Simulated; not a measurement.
## Nb chain started as a strip of triangles: one chain at several levels of theory

Wanted: the relaxed geometry and the open channels of the Nb chain started as a strip of triangles, by several methods.

Calculated with an electronic-structure code; DFT PBE, plane waves, PAW; relaxation of a chain's period, in the first sound run; inputs show where later runs differ.

This is a report of a sequence of runs, with most program output left out.

## Step 1: The structure

The cell holds 2 atoms: 2 Nb. Its edges and angles: a = 9.000 Å, b = 7.500 Å, c = 3.209 Å, α = 90.0°, β = 90.0°, γ = 90.0°. Vacuum lies along a and b. The structure's axis is c.

## Step 2: Relaxing the period, level PBE, cutoff 420 eV

Band widths follow the bond lengths, so the chain is relaxed first. The atoms and the third cell vector are free; the box across stays fixed as vacuum. Moments are seeded so that a magnetic state can form if it lies lower. A Fermi-Dirac smearing is set since the result may be a metal. The pressure printed is a third of the stress's trace over the whole box, vacuum included; only the stress along the axis is relaxed.

input.yaml reads:

```yaml
crystal:
  lattice:
    - [9.0, 0.0, 0.0]
    - [0.0, 7.5, 0.0]
    - [0.0, 0.0, 3.20948]
  atoms:
    - { symbol: Nb, position: [0.347662222, 0.5, 0.0], spin: 2.0 }
    - { symbol: Nb, position: [0.652337778, 0.5, 0.5], spin: 2.0 }
magnetization:
  spin_polarized: true
kpoints:
  mp_grid: { grid: [1, 1, 25] }
scf:
  occupations: { method: fermi_dirac, width: 0.05 }
hamiltonian:
  xc: pbe
relax:
  cell: { fix: [a, b, alpha, beta, gamma] }
  max_steps: 60
```

Launch:

```bash
$ dft run input.yaml --threads 4 --pin off --max-ram 8192MiB --backend cpu --events-out ev --progress --plain --runs-dir out
```

It took 19 s on 4 threads of Arm Neoverse V2, shared host; peak memory 0.52 GiB.

The steps of the relaxation:

```csv
step,energy less that of the first step (eV),largest force component (eV/Å),pressure (GPa),volume (Å³)
1,0.0000,2.9217,-4.93,216.64
2,-1.7719,4.2463,-5.02,210.61
3,-3.1417,1.4579,-2.43,208.12
4,-3.3304,1.5943,0.41,197.44
5,-3.4158,0.2473,0.07,186.88
6,-3.4314,0.1920,-0.21,190.91
7,-3.4327,0.0573,-0.05,191.48
8,-3.4328,0.0092,-0.10,191.44
9*,-3.4321,0.0088,-0.10,191.44
```

Relaxation steps marked * repeat the geometry before them on a plane-wave basis chosen anew for their cell, so energy and pressure can jump there.

The run keeps the 8 symmetry operations that it works with, so distortions that break them were not tested.

```csv
cell as run,before,after,change
c (Å),3.209,2.836,-11.6 %
```

The atoms that moved most (Å, along periodic axes as changes of fractional coordinates times the final cell, across vacuum about the mean position):

```csv
atom,dx,dy,dz,length
Nb1,0.400,0.000,0.000,0.400
Nb2,-0.400,0.000,0.000,0.400
```

The relaxed structure:

```xyz
2
Lattice="9.0000 0.0000 0.0000 0.0000 7.5000 0.0000 0.0000 0.0000 2.8361" Properties=species:S:1:pos:R:3
Nb    3.5288    3.7500    0.0000
Nb    5.4712    3.7500    1.4180
```

Numbers from this step:

| Property | Result |
| --- | --- |
| energy at zero smearing | -9098.9548 eV |
| cell length along the wire | 2.836 Å |

The cell's length comes to 2.836 Å with no moment.

## Step 3: Bands of the perfect wire, level PBE, cutoff 420 eV

This step: DFT PBE, plane waves, PAW; channels and complex bands of a perfect chain.

At the relaxed period the Bloch states of the perfect chain are found at each energy: those that move forward count the open channels, and those that decay describe how a disturbance dies away inside the wire itself. An energy step of 0.035 eV is under the 0.039 eV that the program asks for its thermal average at 300 K.

input.yaml reads:

```yaml
crystal:
  lattice:
    - [9.0, 0.0, 0.0]
    - [0.0, 7.5, 0.0]
    - [0.0, 0.0, 2.8360862993]
  atoms:
    - { symbol: Nb, position: [0.392091268, 0.5, 0.0] }
    - { symbol: Nb, position: [0.607908732, 0.5, 0.5] }
kpoints:
  mp_grid: { grid: [1, 1, 29] }
  band_path: { path: ["Γ", Z], npoints: 60 }
scf:
  occupations: { method: fermi_dirac, width: 0.05 }
hamiltonian:
  xc: pbe
output:
  transmission:
    e_range: [-2, 2]
    de: 0.035
    kmesh: [1, 1]
    reduced_basis: true
    leads: [[0, 0]]
  dos: { projected: true, e_range: [-6, 4] }
  write_potential: true
  write_density: true
  volumetric_format: npy
  elf: true
```

It took 35 s on 4 threads; peak memory 0.69 GiB.

Numbers from this step:

| Quantity | Value |
| --- | --- |
| energy at zero smearing | -9098.9623 eV |
| channels at the energy nearest the Fermi level, one spin | 4 |
| conductance of the lead as this run defines it | 3.806 G₀ |
| band gap | 0 eV |

The open channels of the lead, one spin by energy, zero at the Fermi level:

energy (eV), open channels of the lead, one spin and a bar from the least value:
```
    -2.00       2.00 
    -1.90       4.00 #########
    -1.79       4.00 #########
    -1.69       4.00 #########
    -1.58       4.00 #########
    -1.48       5.00 #############
    -1.37       3.00 ####
    -1.23       5.00 #############
    -1.12       6.00 #################
    -1.02       6.00 #################
    -0.92       6.00 #################
    -0.81       6.00 #################
    -0.70       6.00 #################
    -0.60       4.00 #########
    -0.49       4.00 #########
    -0.39       4.00 #########
    -0.28       4.00 #########
    -0.18       4.00 #########
    -0.07       4.00 #########
    -0.01       4.00 #########
     0.07       3.00 ####
     0.17       4.00 #########
     0.28       4.00 #########
     0.38       4.00 #########
     0.48       4.00 #########
     0.59       4.00 #########
     0.69       4.00 #########
     0.80       5.00 #############
     0.91       5.00 #############
     1.01       7.00 #####################
     1.11       9.00 ##############################
     1.22       8.00 ##########################
     1.36       8.00 ##########################
     1.47       7.00 #####################
     1.57       5.00 #############
     1.68       4.00 #########
     1.78       6.00 #################
     1.89       6.00 #################
     1.99       4.00 #########
```

The slowest values at each energy, most degenerate partners merged, listed up to 1.5 1/Å. Im kz of the slowest decaying states against energy, zero at the Fermi level:

```csv
energy (eV),decay 1 (Å⁻¹),decay 2 (Å⁻¹),decay 3 (Å⁻¹),decay 4 (Å⁻¹)
-2.000,0.0100,0.0541,0.487,0.594
-1.790,0.0919,0.418,0.493,0.802
-1.615,0.0857,0.348,0.359,0.771
-1.405,0.0407,0.187,0.238,0.733
-1.195,0.320,0.693,0.832,1.07
-0.985,0.368,0.651,0.794,1.05
-0.810,0.388,0.615,0.761,1.02
-0.600,0.0345,0.399,0.568,0.718
-0.390,0.0595,0.400,0.518,0.673
-0.215,0.0959,0.394,0.474,0.632
-0.005,0.128,0.381,0.415,0.580
0.205,0.137,0.349,0.359,0.523
0.415,0.131,0.268,0.329,0.462
0.590,0.115,0.177,0.294,0.408
0.800,0.0733,0.234,0.344,0.758
1.010,0.118,0.284,0.713,0.838
1.185,0.0593,0.233,0.67,0.809
1.395,0.0615,0.118,0.161,0.609
1.605,0.0120,0.0513,0.138,0.324
1.815,0.0301,0.131,0.441,0.698
```

Electronic bands along the path, in eV, zero at the Fermi level:

```csv
point,band 10,band 11,band 12,band 13,band 14,band 15,band 16,band 17
Γ,-3.07,-1.49,-1.23,0.03,0.09,0.73,1.13,1.39
halfway,-1.55,-1.21,-1.12,-0.76,-0.42,1.08,1.16,1.44
Z,-1.99,-1.83,-1.83,1.35,1.35,1.94,1.94,2.26
```

ELF in the ca plane at fractional y = 0.500, with atoms of Nb within 0.2 Å of it. It is the smooth field of the valence electrons, not physical close to the nuclei.

Values, 24 rows by 15 columns, each cell a mean:
```
0.00 0.00 0.00 0.00 0.00 0.00 0.00 0.00 0.00 0.00 0.00 0.00 0.00 0.00 0.00
0.04 0.04 0.04 0.04 0.03 0.03 0.03 0.03 0.03 0.03 0.03 0.03 0.04 0.04 0.04
0.17 0.17 0.16 0.14 0.12 0.11 0.09 0.09 0.09 0.09 0.11 0.12 0.14 0.16 0.17
0.33 0.32 0.29 0.24 0.20 0.16 0.13 0.12 0.12 0.13 0.16 0.20 0.24 0.29 0.32
0.44 0.42 0.37 0.31 0.24 0.18 0.14 0.12 0.12 0.14 0.18 0.24 0.31 0.37 0.42
0.49 0.46 0.39 0.31 0.24 0.19 0.16 0.15 0.15 0.16 0.19 0.24 0.31 0.39 0.46
0.43 0.40 0.33 0.30 0.32 0.36 0.40 0.41 0.41 0.40 0.36 0.32 0.30 0.33 0.40
0.31 0.28 0.27 0.38 0.58 0.71 0.74 0.73 0.73 0.74 0.71 0.58 0.38 0.27 0.28
0.24 0.21 0.24 0.47 0.70 0.75 0.60 0.37 0.37 0.60 0.75 0.70 0.47 0.24 0.21
0.31 0.27 0.25 0.45 0.67 0.72 0.54 0.29 0.29 0.54 0.72 0.67 0.45 0.25 0.27
0.42 0.38 0.33 0.38 0.53 0.66 0.69 0.65 0.65 0.69 0.66 0.53 0.38 0.33 0.38
0.36 0.36 0.35 0.34 0.35 0.39 0.43 0.44 0.44 0.43 0.39 0.35 0.34 0.35 0.36
0.60 0.60 0.57 0.48 0.38 0.34 0.36 0.38 0.38 0.36 0.34 0.38 0.48 0.57 0.60
0.48 0.58 0.71 0.70 0.53 0.33 0.30 0.37 0.37 0.30 0.33 0.53 0.70 0.71 0.58
0.15 0.33 0.64 0.73 0.60 0.33 0.21 0.24 0.24 0.21 0.33 0.60 0.73 0.64 0.33
0.63 0.69 0.76 0.74 0.56 0.32 0.23 0.25 0.25 0.23 0.32 0.56 0.74 0.76 0.69
0.62 0.61 0.57 0.48 0.36 0.30 0.32 0.37 0.37 0.32 0.30 0.36 0.48 0.57 0.61
0.22 0.22 0.23 0.24 0.27 0.33 0.40 0.47 0.47 0.40 0.33 0.27 0.24 0.23 0.22
0.12 0.13 0.16 0.21 0.27 0.35 0.42 0.47 0.47 0.42 0.35 0.27 0.21 0.16 0.13
0.12 0.13 0.16 0.20 0.25 0.31 0.36 0.39 0.39 0.36 0.31 0.25 0.20 0.16 0.13
0.11 0.11 0.12 0.15 0.18 0.21 0.23 0.24 0.24 0.23 0.21 0.18 0.15 0.12 0.11
0.06 0.06 0.06 0.07 0.08 0.08 0.09 0.09 0.09 0.09 0.08 0.08 0.07 0.06 0.06
0.01 0.01 0.01 0.01 0.01 0.01 0.01 0.01 0.01 0.01 0.01 0.01 0.01 0.01 0.01
0.00 0.00 0.00 0.00 0.00 0.00 0.00 0.00 0.00 0.00 0.00 0.00 0.00 0.00 0.00
```
Columns run along c (2.8 Å), rows up along a (9.0 Å). Atoms in or near the plane, at fractional coordinates: Nb at (0.00, 0.39), Nb at (0.50, 0.61).

Electrostatic potential energy in the ca plane at fractional y = 0.500, with atoms of Nb within 0.2 Å of it. With pseudopotentials it is smooth inside the atoms' cores, unlike the true potential.

Values in eV, 24 rows by 15 columns, each cell a mean:
```
  4   4   4   4   4   4   4   4   4   4   4   4   4   4   4
  4   4   4   4   4   4   4   4   4   4   4   4   4   4   4
  4   4   4   4   4   4   4   4   4   4   4   4   4   4   4
  4   4   4   3   3   3   3   3   3   3   3   3   3   4   4
  3   3   3   3   2   2   2   2   2   2   2   2   3   3   3
  3   3   2   1   0  -1  -2  -2  -2  -2  -1   0   1   2   3
  1   1   0  -2  -5  -9 -13 -16 -16 -13  -9  -5  -2   0   1
 -1  -2  -4 -10 -21 -34 -46 -53 -53 -46 -34 -21 -10  -4  -2
 -3  -4 -10 -23 -43 -64 -78 -82 -82 -78 -64 -43 -23 -10  -4
 -3  -4 -10 -25 -46 -67 -81 -82 -82 -81 -67 -46 -25 -10  -4
 -3  -3  -7 -14 -28 -44 -57 -64 -64 -57 -44 -28 -14  -7  -3
-12 -11 -10  -9 -11 -16 -21 -25 -25 -21 -16 -11  -9 -10 -11
-46 -43 -35 -24 -14  -8  -6  -5  -5  -6  -8 -14 -24 -35 -43
-79 -77 -67 -49 -29 -13  -5  -3  -3  -5 -13 -29 -49 -67 -77
-82 -82 -78 -59 -36 -17  -7  -3  -3  -7 -17 -36 -59 -78 -82
-73 -69 -58 -42 -24 -11  -4  -2  -2  -4 -11 -24 -42 -58 -69
-31 -29 -22 -14  -8  -3  -1   0   0  -1  -3  -8 -14 -22 -29
 -6  -6  -4  -3  -1   1   2   2   2   2   1  -1  -3  -4  -6
  0   0   1   1   2   2   3   3   3   3   2   2   1   1   0
  2   2   3   3   3   3   4   4   4   4   3   3   3   3   2
  3   3   3   3   4   4   4   4   4   4   4   4   3   3   3
  4   4   4   4   4   4   4   4   4   4   4   4   4   4   4
  4   4   4   4   4   4   4   4   4   4   4   4   4   4   4
  4   4   4   4   4   4   4   4   4   4   4   4   4   4   4
```
Columns run along c (2.8 Å; values clipped at the 3rd and 97th percentile), rows up along a (9.0 Å). Atoms in or near the plane, at fractional coordinates: Nb at (0.00, 0.39), Nb at (0.50, 0.61).

Valence density in the ca plane at fractional y = 0.500, with atoms of Nb within 0.2 Å of it. It is the smooth field of the valence electrons, not physical close to the nuclei.

Values in e/Å³, 24 rows by 15 columns, each cell a mean:
```
0.0 0.0 0.0 0.0 0.0 0.0 0.0 0.0 0.0 0.0 0.0 0.0 0.0 0.0 0.0
0.0 0.0 0.0 0.0 0.0 0.0 0.0 0.0 0.0 0.0 0.0 0.0 0.0 0.0 0.0
0.0 0.0 0.0 0.0 0.0 0.0 0.0 0.0 0.0 0.0 0.0 0.0 0.0 0.0 0.0
0.0 0.0 0.0 0.0 0.0 0.0 0.0 0.0 0.0 0.0 0.0 0.0 0.0 0.0 0.0
0.0 0.0 0.0 0.0 0.0 0.0 0.0 0.0 0.0 0.0 0.0 0.0 0.0 0.0 0.0
0.1 0.1 0.1 0.1 0.1 0.1 0.1 0.1 0.1 0.1 0.1 0.1 0.1 0.1 0.1
0.1 0.1 0.2 0.2 0.3 0.5 0.6 0.7 0.7 0.6 0.5 0.3 0.2 0.2 0.1
0.2 0.2 0.3 0.5 1.1 1.9 2.8 3.2 3.2 2.8 1.9 1.1 0.5 0.3 0.2
0.3 0.3 0.5 1.1 2.4 4.1 5.0 4.9 4.9 5.0 4.1 2.4 1.1 0.5 0.3
0.4 0.4 0.6 1.2 2.6 4.3 5.1 4.8 4.8 5.1 4.3 2.6 1.2 0.6 0.4
0.4 0.5 0.6 0.9 1.6 2.6 3.5 3.9 3.9 3.5 2.6 1.6 0.9 0.6 0.5
0.8 0.8 0.7 0.7 0.8 1.0 1.2 1.4 1.4 1.2 1.0 0.8 0.7 0.7 0.8
2.6 2.5 2.0 1.4 0.9 0.6 0.6 0.5 0.5 0.6 0.6 0.9 1.4 2.0 2.5
4.8 4.8 4.3 2.9 1.5 0.8 0.5 0.4 0.4 0.5 0.8 1.5 2.9 4.3 4.8
4.6 5.0 5.0 3.6 1.8 0.8 0.4 0.3 0.3 0.4 0.8 1.8 3.6 5.0 5.0
4.6 4.5 3.7 2.4 1.2 0.6 0.3 0.3 0.3 0.3 0.6 1.2 2.4 3.7 4.5
1.6 1.5 1.1 0.7 0.4 0.3 0.2 0.2 0.2 0.2 0.3 0.4 0.7 1.1 1.5
0.3 0.3 0.2 0.2 0.1 0.1 0.1 0.1 0.1 0.1 0.1 0.1 0.2 0.2 0.3
0.1 0.1 0.1 0.1 0.1 0.1 0.1 0.0 0.0 0.1 0.1 0.1 0.1 0.1 0.1
0.0 0.0 0.0 0.0 0.0 0.0 0.0 0.0 0.0 0.0 0.0 0.0 0.0 0.0 0.0
0.0 0.0 0.0 0.0 0.0 0.0 0.0 0.0 0.0 0.0 0.0 0.0 0.0 0.0 0.0
0.0 0.0 0.0 0.0 0.0 0.0 0.0 0.0 0.0 0.0 0.0 0.0 0.0 0.0 0.0
0.0 0.0 0.0 0.0 0.0 0.0 0.0 0.0 0.0 0.0 0.0 0.0 0.0 0.0 0.0
0.0 0.0 0.0 0.0 0.0 0.0 0.0 0.0 0.0 0.0 0.0 0.0 0.0 0.0 0.0
```
Columns run along c (2.8 Å), rows up along a (9.0 Å). Atoms in or near the plane, at fractional coordinates: Nb at (0.00, 0.39), Nb at (0.50, 0.61).

By hand: the program gives 4.3692 × 10^14 S/m² over the cell's cross-section of 67.50 Å² = 6.750 × 10^-19 m², so one cell conducts 2.949 × 10^-4 S. Divided by G0 = 2e²/h = 7.748 × 10^-5 S this is 3.81 G0, a resistance of 3.39 kΩ.

At the computed energy nearest the Fermi level there are 4 channels a spin, and the thermal average gives 3.81 G₀.

## Step 4: Relaxing the period

This step: DFT PBEsol, plane waves, PAW; relaxation of a chain's period.

The relaxation is repeated under another functional. PBEsol weakens PBE's gradient terms and usually lands between LDA and PBE.

input.yaml reads:

```yaml
crystal:
  lattice:
    - [9.0, 0.0, 0.0]
    - [0.0, 7.5, 0.0]
    - [0.0, 0.0, 3.20948]
  atoms:
    - { symbol: Nb, position: [0.347662222, 0.5, 0.0], spin: 2.0 }
    - { symbol: Nb, position: [0.652337778, 0.5, 0.5], spin: 2.0 }
magnetization:
  spin_polarized: true
kpoints:
  mp_grid: { grid: [1, 1, 25] }
scf:
  occupations: { method: fermi_dirac, width: 0.05 }
hamiltonian:
  xc: pbesol
relax:
  cell: { fix: [a, b, alpha, beta, gamma] }
  max_steps: 60
```

The job ended after 20 s (4 threads; peak memory 0.52 GiB; 74 s of CPU time).

Step by step:

```csv
step,energy less that of the first step (eV),largest force component (eV/Å),pressure (GPa),volume (Å³)
1,0.0000,3.1618,-5.39,216.64
2,-1.9392,4.5408,-5.47,210.55
3,-3.4492,1.7789,-2.90,207.94
4,-3.6984,1.5854,0.15,197.18
5,-3.8643,0.0125,0.02,186.51
6,-3.8655,0.0667,-0.14,187.80
7,-3.8656,0.0235,-0.07,187.93
8,-3.8656,0.0067,-0.10,188.02
9*,-3.8652,0.0064,-0.10,188.02
```

Relaxation steps marked * repeat the geometry before them on a plane-wave basis chosen anew for their cell, so energy and pressure can jump there.

The run keeps the 8 symmetry operations that it works with, so distortions that break them were not tested.

```csv
cell as run,before,after,change
c (Å),3.209,2.785,-13.2 %
```

The atoms that moved most (Å, along periodic axes as changes of fractional coordinates times the final cell, across vacuum about the mean position):

```csv
atom,dx,dy,dz,length
Nb1,0.403,0.000,0.000,0.403
Nb2,-0.403,0.000,0.000,0.403
```

The relaxed structure:

```cif
data_structure
_symmetry_space_group_name_H-M 'P 1'
_symmetry_Int_Tables_number 1
_cell_length_a 9.0000
_cell_length_b 7.5000
_cell_length_c 2.7855
_cell_angle_alpha 90.000
_cell_angle_beta 90.000
_cell_angle_gamma 90.000
_cell_volume 188.02
loop_
_atom_site_label
_atom_site_type_symbol
_atom_site_fract_x
_atom_site_fract_y
_atom_site_fract_z
_atom_site_occupancy
Nb1 Nb 0.39241 0.50000 0.00000 1
Nb2 Nb 0.60759 0.50000 0.50000 1
```

The cell's length comes to 2.785 Å, -1.8 % against the first run, with no moment. That is -13 % against the start, more than a small adjustment.

The cell shrank by 13.2 % in its periodic edges. First to last step the energy falls by 3.865 eV, across changes of basis; the largest move, 0.40 Å, is that of Nb1 and 1 other atom alike.

## Step 5: Bands of the perfect wire, level PBEsol, cutoff 420 eV

This step: DFT PBEsol, plane waves, PAW; channels and complex bands of a perfect chain.

The channels are counted again under PBEsol, at the period that it gave.

input.yaml reads:

```yaml
crystal:
  lattice:
    - [9.0, 0.0, 0.0]
    - [0.0, 7.5, 0.0]
    - [0.0, 0.0, 2.7854648693]
  atoms:
    - { symbol: Nb, position: [0.392406442, 0.5, 0.0] }
    - { symbol: Nb, position: [0.607593558, 0.5, 0.5] }
kpoints:
  mp_grid: { grid: [1, 1, 29] }
  band_path: { path: ["Γ", Z], npoints: 60 }
scf:
  occupations: { method: fermi_dirac, width: 0.05 }
hamiltonian:
  xc: pbesol
output:
  transmission:
    e_range: [-2, 2]
    de: 0.035
    kmesh: [1, 1]
    reduced_basis: true
    leads: [[0, 0]]
  dos: { projected: true, e_range: [-6, 4] }
```

Elapsed: 43 s, on 4 threads; peak memory 0.78 GiB.

At the computed energy nearest the Fermi level there are 4 channels a spin, and the thermal average gives 3.89 G₀.

For the conductance of the lead as this run defines it, step 3 gave 3.81 G₀; this run, with PBEsol and another cell, gives 3.89 G₀ (+2 %).

## Step 6: Relaxation of atoms and period, cutoff 500 eV

This step: DFT r2SCAN, plane waves, PAW; relaxation of a chain's period.

The relaxation is repeated under another functional. r2SCAN also reads the kinetic-energy density; it often gives larger moments and wider gaps than PBE, at a higher cost. Against the first PBE run of this kind, the cutoff is 500 eV against 420.

input.yaml reads:

```yaml
crystal:
  lattice:
    - [9.0, 0.0, 0.0]
    - [0.0, 7.5, 0.0]
    - [0.0, 0.0, 3.20948]
  atoms:
    - { symbol: Nb, position: [0.347662222, 0.5, 0.0], spin: 2.0 }
    - { symbol: Nb, position: [0.652337778, 0.5, 0.5], spin: 2.0 }
magnetization:
  spin_polarized: true
kpoints:
  mp_grid: { grid: [1, 1, 25] }
scf:
  occupations: { method: fermi_dirac, width: 0.05 }
hamiltonian:
  xc: r2scan
relax:
  cell: { fix: [a, b, alpha, beta, gamma] }
  max_steps: 60
```

Wall time 2.3 min (4 threads); peak memory 0.97 GiB.

The steps of the relaxation:

```csv
step,energy less that of the first step (eV),largest force component (eV/Å),pressure (GPa),volume (Å³)
1,0.0000,1.7586,-3.23,216.64
2,-1.1870,4.4447,-5.33,207.89
3,-1.9210,3.4445,-4.47,198.09
4,-2.8879,1.0664,-0.77,187.49
5,-2.6545,2.2937,1.00,197.42
6,-2.9408,0.0080,-0.01,190.31
7,-2.9417,0.0586,-0.14,191.84
8,-2.9420,0.0111,-0.14,191.42
9,-2.9420,0.0001,-0.14,191.44
10*,-2.9405,0.0001,-0.14,191.44
```

Relaxation steps marked * repeat the geometry before them on a plane-wave basis chosen anew for their cell, so energy and pressure can jump there. Relaxation step 5 was tried and not accepted.

The run keeps the 8 symmetry operations that it works with, so distortions that break them were not tested.

```csv
cell as run,before,after,change
c (Å),3.209,2.836,-11.6 %
```

The atoms that moved most (Å, along periodic axes as changes of fractional coordinates times the final cell, across vacuum about the mean position):

```csv
atom,dx,dy,dz,length
Nb1,0.413,0.000,0.000,0.413
Nb2,-0.413,0.000,0.000,0.413
```

The relaxed structure:

```xyz
2
Lattice="9.0000 0.0000 0.0000 0.0000 7.5000 0.0000 0.0000 0.0000 2.8361" Properties=species:S:1:pos:R:3
Nb    3.5424    3.7500    0.0000
Nb    5.4576    3.7500    1.4180
```

The cell's length comes to 2.836 Å, -0.0 % against the first run, with no moment.

The cell shrank by 11.6 % in its periodic edges. First to last step the energy falls by 2.940 eV, across changes of basis; the largest move, 0.41 Å, is that of Nb1 and 1 other atom alike.

## Step 7: The perfect wire, level r2SCAN, cutoff 500 eV

This step: DFT r2SCAN, plane waves, PAW; channels and complex bands of a perfect chain.

The channels are counted again under r2SCAN, at the period that it gave. Its window is narrower, to save time.

input.yaml reads:

```yaml
crystal:
  lattice:
    - [9.0, 0.0, 0.0]
    - [0.0, 7.5, 0.0]
    - [0.0, 0.0, 2.8360855472]
  atoms:
    - { symbol: Nb, position: [0.39360421, 0.5, 0.0] }
    - { symbol: Nb, position: [0.60639579, 0.5, 0.5] }
kpoints:
  mp_grid: { grid: [1, 1, 29] }
  band_path: { path: ["Γ", Z], npoints: 60 }
scf:
  occupations: { method: fermi_dirac, width: 0.05 }
hamiltonian:
  xc: r2scan
output:
  transmission:
    e_range: [-0.7, 0.7]
    de: 0.035
    kmesh: [1, 1]
    reduced_basis: true
    leads: [[0, 0]]
  dos: { projected: true, e_range: [-6, 4] }
```

Run time: 23 s. Hardware: 4 threads; peak memory 1 GiB; 82 s of CPU time.

Open channels of the lead, one spin against energy, zero at the Fermi level:

```csv
energy (eV),"open channels of the lead, one spin"
-0.700,6
-0.665,6
-0.595,6
-0.560,4
-0.490,4
-0.455,4
-0.420,4
-0.350,4
-0.315,4
-0.280,4
-0.210,4
-0.175,4
-0.105,4
-0.070,3
-0.035,3
0.000,3
0.035,3
0.070,3
0.105,3
0.175,4
0.210,4
0.280,4
0.315,4
0.350,4
0.420,4
0.455,4
0.490,4
0.560,4
0.595,4
0.665,4
0.700,4
```

At the computed energy nearest the Fermi level there are 3 channels a spin, and the thermal average gives 3.03 G₀.

[end of part 1 of 2]

[Logs are printed without paths, hosts, clocks, repeated set-up lines and the standing remarks that a program may print on its own settings, such as how far it seeks lower states.]

[Hosts, paths, dates, database ids (printed as entryN), source tags and the programs' standing remarks are cut or masked in the printed files.]
